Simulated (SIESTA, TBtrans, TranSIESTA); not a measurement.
# 1 layer of KF(001) between Na(100) leads: electron transport, first of a series

How does the conductance change along a series of junctions, the first being 1 layer of KF(001) between Na(100) leads? The current runs along the third cell vector; the first and last atoms are layers of the leads.

Main program and level: SIESTA 5.4.2, TranSIESTA 5.4.2 and TBtrans 5.4.2; PBE, numerical atomic orbitals (DZP), PseudoDojo norm-conserving files converted to PSML; Green functions with half-infinite leads, in the first sound run; inputs show where later runs differ.

## 1. The starting structure

The cell holds 15 atoms: 13 Na, 1 F and 1 K. Its edges and angles: a = 4.200 Å, b = 4.200 Å, c = 30.200 Å, α = 90.0°, β = 90.0°, γ = 90.0°. Regions: left electrode layer, 4 atoms (4 Na); scattering region, 7 atoms (5 Na, 1 F and 1 K); right electrode layer, 4 atoms (4 Na). The structure's axis is c.

Coordinates:

```xyz
15
Lattice="4.2000 0.0000 0.0000 0.0000 4.2000 0.0000 0.0000 0.0000 30.2000" Properties=species:S:1:pos:R:3 pbc="T T T"
Na    0.0000    0.0000    1.0500
Na    2.1000    2.1000    3.1500
Na    0.0000    0.0000    5.2500
Na    2.1000    2.1000    7.3500
Na    0.0000    0.0000    9.4500
Na    2.1000    2.1000   11.5500
F     2.1000    2.1000   14.0500
K     0.0000    0.0000   14.0500
Na    2.1000    2.1000   16.5500
Na    0.0000    0.0000   18.6500
Na    2.1000    2.1000   20.7500
Na    0.0000    0.0000   22.8500
Na    2.1000    2.1000   24.9500
Na    0.0000    0.0000   27.0500
Na    2.1000    2.1000   29.1500
```

## 2. Bulk run of the lead

First the electrode alone: a periodic run of one principal layer, saved for the self-energies. Its Fermi level is the reference for all that follows.

Input file ELEC.fdf:

```
SystemLabel ELEC
NumberOfAtoms 4
NumberOfSpecies 3
%block ChemicalSpeciesLabel
  1 11 Na
  2 9 F
  3 19 K
%endblock ChemicalSpeciesLabel
LatticeConstant 1.0 Ang
%block LatticeVectors
  4.200000 0.000000 0.000000
  0.000000 4.200000 0.000000
  0.000000 0.000000 8.400000
%endblock LatticeVectors
AtomicCoordinatesFormat Ang
%block AtomicCoordinatesAndAtomicSpecies
  0.000000 0.000000 1.050000 1
  2.100000 2.100000 3.150000 1
  0.000000 0.000000 5.250000 1
  2.100000 2.100000 7.350000 1
%endblock AtomicCoordinatesAndAtomicSpecies
XC.Functional GGA
XC.Authors PBE
PAO.BasisSize DZP
PAO.EnergyShift 0.01 Ry
PAO.SplitNorm 0.15
Mesh.Cutoff 300 Ry
ElectronicTemperature 300 K
Spin non-polarized
MaxSCFIterations 200
SCF.MustConverge true
SCF.DM.Tolerance 0.0001
SCF.H.Tolerance 0.001 eV
SCF.Mixer.Method Pulay
SCF.Mixer.Weight 0.05
SCF.Mixer.History 10
WriteMullikenPop 1
%block kgrid.MonkhorstPack
  6 0 0 0.0
  0 6 0 0.0
  0 0 12 0.0
%endblock kgrid.MonkhorstPack
Diag.ParallelOverK true
TS.HS.Save true
TS.DE.Save true
```

Launch:

```console
$ OMP_NUM_THREADS=1 mpirun -n 4 siesta ELEC.fdf > s0.lead.out
```

Output:

```text
[set-up: chosen lines alone; mixer, timer, moment and ruler lines and repeats of a warning are left out throughout]
                           *  WELCOME TO SIESTA  *
reinit: Reading from file ELEC.fdf
reinit: System Label: ELEC
Semicore shell(s) with  8 electrons included in the valence for Na
Semicore shell(s) with  8 electrons included in the valence for K
%block PAO.Basis                 # Define Basis set
# WARNING: This information might be incomplete!
Na                    4                    # Species label, number of l-shells
 n=2   0   1                         # n, l, Nzeta
   2.609
   1.000
 n=3   0   2                         # n, l, Nzeta
   8.808      6.635
   1.000      1.000
 n=2   1   1                         # n, l, Nzeta
   3.003
   1.000
 n=3   1   1                         # n, l, Nzeta
   8.808
   1.000
F                     2                    # Species label, number of l-shells
 n=2   0   2                         # n, l, Nzeta
   3.215      2.050
   1.000      1.000
 n=2   1   2 P   1                   # n, l, Nzeta, Polarization, NzetaPol
   3.929      2.489
   1.000      1.000
K                     4                    # Species label, number of l-shells
 n=3   0   1                         # n, l, Nzeta
   3.476
   1.000
 n=4   0   2                         # n, l, Nzeta
  10.012      7.726
   1.000      1.000
 n=3   1   1                         # n, l, Nzeta
   4.065
   1.000
 n=4   1   1                         # n, l, Nzeta
  10.012
   1.000
%endblock PAO.Basis
siesta: System type = bulk
initatomlists: Number of atoms, orbitals, and projectors:      4    36    32
redata: Spin configuration                          = none
redata: Mesh Cutoff                                 =   300.0000 Ry
redata: Max. number of SCF Iter                     =      200
Total number of electrons:    36.000000
siesta: k-grid: Number of k-points = 240
Attempting to read DM from file... Failed...
InitMesh: MESH = 48 x 48 x 90 = 207360
InitMesh: Mesh cutoff (required, used) =   300.000   317.270 Ry
[...]
iscf     Eharris(eV)        E_KS(eV)     FreeEng(eV)     dDmax    Ef(eV) dHmax(eV)
   scf:    1    -4973.527368    -4972.936171    -4972.940060  0.516021 -3.131118  2.256801
   scf:    2    -4972.955345    -4972.945782    -4972.949670  0.003438 -3.136798  2.122472
   scf:    3    -4973.076356    -4973.016328    -4973.020191  0.051771 -3.224904  0.020472
   scf:    4    -4973.013984    -4973.015243    -4973.019104  0.006917 -3.240464  0.271892
   scf:    5    -4973.017264    -4973.016332    -4973.020196  0.006390 -3.230951  0.001080
mix: Pulay -- inversion failed, > SVD [rank/size] 2 / 4
   scf:    6    -4973.016332    -4973.016332    -4973.020196  0.000025 -3.230915  0.000013
SCF Convergence by DM+H criterion
max |DM_out - DM_in|         :     0.0000253303
max |H_out - H_in|      (eV) :     0.0000133118
SCF cycle converged after 6 iterations
[...]
siesta: E_KS(eV) =            -4973.0163
[...]
Max    0.059264    constrained
[...]
siesta: Final energy (eV):
siesta:  Band Struct. =   -1141.800283
siesta:       Kinetic =    3028.191875
siesta:       Hartree =    2211.904752
siesta:         Edftu =       0.000000
siesta:       Eso     =       0.000000
siesta:    Ext. field =       0.000000
siesta:         Exch. =    -706.316327
siesta:         Corr. =     -40.372145
siesta:     Bulk bias =       0.000000
siesta:   Exch.-corr. =    -746.688472
siesta:  Ion-electron =   -7624.944816
siesta:       Ion-ion =   -1841.479672
siesta:       Ekinion =       0.000000
siesta: D3 dispersion =       0.000000
siesta:         Total =   -4973.016332
siesta:         Fermi =      -3.230915
siesta: Atomic forces (eV/Ang):
siesta:      1   -0.000000   -0.000000   -0.059264
siesta:      2    0.000000    0.000000    0.059264
siesta:      3    0.000000    0.000000   -0.059264
siesta:      4   -0.000000    0.000000    0.059264
siesta: ----------------------------------------
siesta:    Tot    0.000000   -0.000000   -0.000000
[...]
WARNING: BASIS_ENTHALPY and BASIS_HARRIS_ENTHALPY files are deprecated. They will be removed in future releases.
[...]
Mulliken Atomic Populations:
Atom #   charge [q] valence [e]  Species
     1    -0.000000    9.000000  Na
     2    -0.000000    9.000000  Na
     3     0.000000    9.000000  Na
     4     0.000000    9.000000  Na
--------------------
 Total     0.000000
[...]
Job completed
Job completed
```

Wall time 3.4 s (4 MPI ranks of Arm Neoverse V2, shared host); peak memory 0.75 GiB.

Numbers from this step:

```
free energy                                    : -4973.0202 eV
Fermi energy                                   : -3.231 eV
orbitals                                       : 36
largest coupling past the next principal layer : 0 eV
```

SIESTA lists orbital radii in bohr. The longest on the lead's atoms, 8.81 bohr, is 4.66 Å, so two such orbitals overlap up to 9.32 Å; the nearest atoms of layers two apart are 10.91 Å apart. The projectors of the pseudopotentials let the Hamiltonian reach a little farther than the overlap.

The open system couples each principal layer to its neighbours alone. The stored Hamiltonian has no element past the next layer.

[end of part 1 of 5]

[Logs are printed without paths, hosts, clocks, repeated set-up lines and the standing remarks that a program may print on its own settings, such as how far it seeks lower states.]

[Hosts, paths, dates, database ids (printed as entryN), source tags and the programs' standing remarks are cut or masked in the printed files.]

[The hand estimate by Mott's formula is printed only where it lies within 25 % of the full integral.]
